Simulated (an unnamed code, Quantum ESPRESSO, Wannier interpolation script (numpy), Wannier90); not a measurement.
## Turning the moments of free-standing square Nb monolayer, spacing 3.288 A

Aim: see how the Hall vector of free-standing square Nb monolayer, spacing 3.288 A follows the direction of the moments.

Calculated with the unnamed code; PBE, plane waves, spinors with spin–orbit coupling; Wannier interpolation.

Most raw output is cut from this account.

### Step 1. The starting structure

The cell holds 1 atom: 1 Nb. Its edges and angles: a = 3.288 Å, b = 3.288 Å, c = 14.000 Å, α = 90.0°, β = 90.0°, γ = 90.0°. model lattice. Vacuum lies along c.

 

### Step 2. The state with spin–orbit coupling, the unnamed code

Without spin–orbit coupling the anomalous Hall conductivity of a collinear magnet vanishes, so the run uses two-component states. It also sets the energy scale for the windows of the Wannier step. With the coupling on, the direction of the moments lowers the symmetry and decides which components may be finite. A path through the zone is solved too, as a test for the model.

Starting order: parallel moments, majority spin along (0.00, 0.00, 1.00).

The input, input.yaml:

```yaml
crystal:
  lattice:
    - [3.288, 0.0, 0.0]
    - [0.0, 3.288, 0.0]
    - [0.0, 0.0, 14.0]
  atoms:
    - { symbol: Nb, position: [0.0, 0.0, 0.5], spin: 1.0, spin_axis: [0.0, 0.0, 1.0] }
kpoints:
  mp_grid: { grid: [6, 6, 1] }
  band_path:
    path: [[0.0, 0.0, 0.0], [0.0, 0.5, 0.0], [0.5, 0.5, 0.0], [0.0, 0.0, 0.0]]
    npoints: 15
scf:
  occupations: { method: fermi_dirac, width: 0.05 }
  n_extra_bands: 15
  max_iter: 120
hamiltonian:
  xc: pbe
  pseudopotentials: { kind: nc_fr }
magnetization:
  noncollinear: true
  spin_orbit: true
basis:
  ecutwfc: 890.0
output:
  write_bands: true
  eigenvalues: true
checkpoint:
  write: ck
```

Launch:

```
$ dft run input.yaml --threads 2 --pin off --max-ram 6144MiB --backend cpu --events-out ev --progress --plain --runs-dir out
```

It took 61 s on 2 threads of Arm Neoverse V2, shared host; peak memory 0.9 GiB.

This step gave:

* Fermi energy: -1.381 eV
* magnetization: 2.619 μB

The run ends ferromagnetic, in the typed pattern.

The cutoff lies under the one recommended for these potentials, to save time; total energies need not be converged at it.

### Step 3. Overlaps and projections

The dense sums are done on a tight-binding model made from this coarse mesh. The frozen window covers the Fermi energy, where the model has to be best; the outer window reaches high to give the trial orbitals states to project on.

Trial orbitals: Nb 5s, Nb 5p and Nb 4d (18 spinor functions). The windows are counted from the Fermi energy of the run before: outer to 38.0 eV above it, frozen to 3.0 eV.

input.yaml, the sections that differ from step 2:

```yaml
kpoints:
  mp_grid: { grid: [6, 6, 1] }
checkpoint:
  read: ck
  post_process_only: true
output:
  wannier:
    kmesh: [4, 4, 1]
    projections:
      - { species: Nb, l: s, shell: 5 }
      - { species: Nb, l: p, shell: 5 }
      - { species: Nb, l: d, shell: 4 }
    seedname: w
    disentanglement:
      window: [-5.1, 36.62]
      frozen_window: [-5.1, 1.62]
      conv_tol: 1.0e-07
      mix: 1.0
    minimise: true
    conv_tol: 1.0e-05
    max_iter: 1500
    write_tb: true
    ahc: { kmesh: [16, 16, 1], sigma_tolerance_s_per_cm: 25.0 }
# crystal, scf, hamiltonian, magnetization, basis: as in step 2
```

Wall time 7.2 min (2 threads); peak memory 2.4 GiB; 14 min of CPU time.

Numbers from this step:

```
gauge-invariant spread                         : 21.29 Å²
total spread                                   : 27.07 Å²
line searches of the spread                    : 75
subspace iterations                            : 57
mean miss of frozen states between mesh points : 0.03817 eV
```

The run warns that some states missed the solver's threshold; the test on the path below shows whether that reached the model.

### Step 4. Interpolation on dense meshes

Now the model is summed over the zone. Several meshes show the convergence; the finer ones use the symmetry of the state to skip equivalent points.

A script picks the subspace from the projections, lowers the spread by a short descent, and takes spin and orbital operators from the orthonormalised projections. Pairs of states closer than 0.02 eV are damped in the spin and orbital sums (the key broadening serves the optics alone). Meshes are rounded to multiples of the Wannier mesh, and the results are averaged over the point group, which imposes its zeros and equalities. The tops of the windows are set anew from the energies on the Wannier mesh. The key l_leaves_out drops the listed p shells from the orbital operator. The cell holds 14.0 Å along the normal, vacuum included. Logs give S/cm of that cell; tables and results give the sheet's conductance, and components with a current or field along the normal have no meaning. The axis is that of the majority spin, which the programs print as a positive magnetization.

The input, berry.in:

```
seed = w
model = projections
fermi_energy = -1.38149
temperature = 200
threads = 2
electrons = 5
moments = -0.000 -0.000 1.345
meshes = 48 48 1  108 108 1  160 160 1
reduce_mesh = true
outer_window = -5.1 36.46
frozen_window = -5.1 1.62
subspace_iterations = 15
spread_steps = 150
start = atomic
l_leaves_out = 2  # p shells of the metals
broadening = 0.1
plane = -0.5 -0.5 -0.0  1 0 0  0 1 0
plane_points = 61
node_window = 0.2
node_mesh = 14
tight_binding_limit = true
bands_file = bands.tsv
path = 0 0 0  0 0.5 0  0.5 0.5 0  0 0 0
check_window = 1.5
```

Launch:

```
$ python berry.py berry.in
```

The job ended after 8.5 s (2 threads; peak memory 0.3 GiB; 11 s of CPU time).

The model follows the run's bands within 1.5 eV of the Fermi energy to 34 meV r.m.s. and 173 meV at worst, inside the 50 and 400 meV that were set as limits.

On the meshes from coarse to fine the Hall conductance at 200 K reads -0.562, -0.542 and -0.534 e²/h. The last step changes it by about 1 %, so at the Fermi energy the sum has settled for this model.

On the meshes from coarse to fine the spin Hall component z:xy at 200 K reads -0.385, -0.348 and -0.345 (hbar/e) e²/h. The last step changes it by under 1 %.

T = 200 K, mesh [160, 160, 1]. The anomalous Hall conductivity, xy by shift of the Fermi energy, zero at the neutral filling:

| shift of the Fermi energy (eV) | anomalous Hall conductivity, xy (e²/h) |
| --- | --- |
| -1.50 | 0.022 |
| -1.35 | 0.05 |
| -1.20 | 0.22 |
| -1.05 | 0.283 |
| -0.95 | 0.166 |
| -0.80 | 0.83 |
| -0.65 | 1.08 |
| -0.50 | 0.193 |
| -0.35 | 0.044 |
| -0.20 | 0.491 |
| -0.05 | -0.245 |
| 0.00 | -0.534 |
| 0.05 | -1.20 |
| 0.20 | 0.224 |
| 0.35 | -0.531 |
| 0.50 | -0.54 |
| 0.65 | -1.53 |
| 0.80 | -1.24 |
| 0.95 | -0.323 |
| 1.05 | -0.548 |
| 1.20 | -0.373 |
| 1.35 | -0.409 |
| 1.50 | -0.569 |

T = 200 K, mesh [160, 160, 1]. Spin Hall conductivity, z:xy against shift of the Fermi energy, zero at the neutral filling:

| shift of the Fermi energy (eV) | spin Hall conductivity, z:xy ((hbar/e) e²/h) |
| --- | --- |
| -1.50 | -0.01 |
| -1.40 | -0.014 |
| -1.35 | -0.022 |
| -1.25 | -0.106 |
| -1.20 | -0.12 |
| -1.10 | -0.269 |
| -1.00 | -0.17 |
| -0.95 | -0.189 |
| -0.85 | -0.333 |
| -0.75 | -1.13 |
| -0.70 | -0.827 |
| -0.60 | -0.362 |
| -0.55 | -0.258 |
| -0.45 | -0.146 |
| -0.35 | -0.177 |
| -0.30 | -0.225 |
| -0.20 | -0.312 |
| -0.10 | -0.184 |
| -0.05 | -0.228 |
| 0.00 | -0.345 |
| 0.05 | -0.655 |
| 0.10 | -0.894 |
| 0.20 | 0.028 |
| 0.30 | 0.557 |
| 0.35 | 0.352 |
| 0.45 | 0.087 |
| 0.55 | 0.325 |
| 0.60 | 0.473 |
| 0.70 | 0.776 |
| 0.75 | 0.548 |
| 0.85 | 0.563 |
| 0.95 | 0.313 |
| 1.00 | 0.154 |
| 1.10 | -0.298 |
| 1.20 | 0.053 |
| 1.25 | 0.065 |
| 1.35 | -0.011 |
| 1.40 | 0.016 |
| 1.50 | -0.023 |

### Step 5. Self-consistent run, the unnamed code

The moments are set along another axis, and the chain is run anew.

Starting order: parallel moments, majority spin along (1.00, 0.00, 0.00).

input.yaml, the sections that differ from step 3:

```yaml
crystal:
  lattice:
    - [3.288, 0.0, 0.0]
    - [0.0, 3.288, 0.0]
    - [0.0, 0.0, 14.0]
  atoms:
    - { symbol: Nb, position: [0.0, 0.0, 0.5], spin: 1.0, spin_axis: [1.0, 0.0, 0.0] }
kpoints:
  mp_grid: { grid: [6, 6, 1] }
  band_path:
    path: [[0.0, 0.0, 0.0], [0.0, 0.5, 0.0], [0.5, 0.5, 0.0], [0.0, 0.0, 0.0]]
    npoints: 15
output:
  write_bands: true
  eigenvalues: true
checkpoint:
  write: ck
# scf, hamiltonian, magnetization, basis: as in step 3
```

Launch:

```
$ dft run input.yaml --threads 2 --pin off --max-ram 6144MiB --backend cpu --events-out ev --progress --plain --runs-dir out
```

Run time: 80 s. Hardware: 2 threads; peak memory 0.94 GiB; 2.6 min of CPU time.

This step gave:

* Fermi energy: -1.374 eV
* magnetization: 2.619 μB

The run ends ferromagnetic, in the typed pattern.

### Step 6. Wannier functions

The Wannier step is made anew for this run.

Trial orbitals: Nb 5s, Nb 5p and Nb 4d (18 spinor functions). The windows are counted from the Fermi energy of the run before: outer to 38.0 eV above it, frozen to 3.0 eV.

input.yaml, the sections that differ from step 5:

```yaml
kpoints:
  mp_grid: { grid: [6, 6, 1] }
checkpoint:
  read: ck
  post_process_only: true
output:
  wannier:
    kmesh: [4, 4, 1]
    projections:
      - { species: Nb, l: s, shell: 5 }
      - { species: Nb, l: p, shell: 5 }
      - { species: Nb, l: d, shell: 4 }
    seedname: w
    disentanglement:
      window: [-5.1, 36.63]
      frozen_window: [-5.1, 1.63]
      conv_tol: 1.0e-07
      mix: 0.5
    minimise: true
    conv_tol: 1.0e-05
    max_iter: 1500
    write_tb: true
    ahc: { kmesh: [16, 16, 1], sigma_tolerance_s_per_cm: 50.0 }
# crystal, scf, hamiltonian, magnetization, basis: as in step 5
```

Elapsed: 10 min, on 2 threads; peak memory 2.6 GiB.

Read from the output:

* gauge-invariant spread: 21.30 Å²
* total spread: 27.13 Å²
* line searches of the spread: 49
* subspace iterations: 102
* mean miss of frozen states between mesh points: 0.03815 eV

The run warns that some states missed the solver's threshold; the test on the path below shows whether that reached the model.

### Step 7. Berry-phase sums

The script again builds its own model from the overlaps and sums it.

Changes to berry.in since step 4:

```diff
@@ -2,3 +2,3 @@
 model = projections
-fermi_energy = -1.38149
+fermi_energy = -1.37426
 temperature = 200
@@ -6,3 +6,3 @@
 electrons = 5
-moments = -0.000 -0.000 1.345
+moments = 1.345 -0.000 0.000
 meshes = 48 48 1  108 108 1  160 160 1
@@ -10,3 +10,3 @@
 outer_window = -5.1 36.46
-frozen_window = -5.1 1.62
+frozen_window = -5.1 1.63
 subspace_iterations = 15
```

Launch:

```
$ python berry.py berry.in
```

Wall time 11 s (2 threads); peak memory 0.3 GiB; 15 s of CPU time.

The model follows the run's bands within 1.5 eV of the Fermi energy to 34 meV r.m.s. and 172 meV at worst, inside the 50 and 400 meV that were set as limits.

The magnetic point group allows no Hall current in the plane, so the Hall and Nernst sums vanish at every filling.

### Step 8. Side by side

| run | Hall conductance, xy (e²/h) | miss along the path near the Fermi energy, r.m.s. (eV) | core-minutes |
| --- | --- | --- | --- |
| spin along (0.00, 0.00, 1.00) | -0.534 | 0.0342 | 17 |
| spin along (1.00, 0.00, 0.00) | 0 | 0.0341 | 23 |

### Step 9. What came out

| Item | Value |
| --- | --- |
| Hall conductance, xy, spin along (0.00, 0.00, 1.00) | -0.534 e²/h, in doubt |
| Hall conductance, xy, spin along (1.00, 0.00, 0.00) | 0 e²/h |

**Reading.** The sheet's Hall conductance is -0.534 e²/h with the spin along the normal and 0 e²/h with it in the plane, where the symmetry of this direction forbids it at every filling. In doubt for spin along (0.00, 0.00, 1.00): the Hall value (on a common mesh another Wannier model of this state gives -0.306 against -0.542 for one component). The free energy is lowest for spin along (0.00, 0.00, 1.00), by 2.0 meV a cell; on these meshes that difference is a rough guide at best. Only the intrinsic part is computed; wherever there are carriers, scattering adds side-jump and skew parts of either sign. The typed magnetic state was kept; it was not shown to be the lowest, and a real sample may order otherwise. The atoms were not relaxed.

[Logs and program files are shortened in this print: banners, set-up blocks, solver, clock and traceback lines can be left out without a mark of their own.]

[Logs are printed without paths, hosts, clocks, repeated set-up lines and the standing remarks that a program may print on its own settings, such as how far it seeks lower states.]

[Hosts, paths, dates, database ids (printed as entryN), source tags and the programs' standing remarks are cut or masked in the printed files.]

[Where a cell is said to come from a database of computed structures, the database is the Materials Project.]

[Lattice constants of own cells that a recipe calls measured were typed without a cited source.]

[This study's Quantum ESPRESSO runs used version 7.5.]
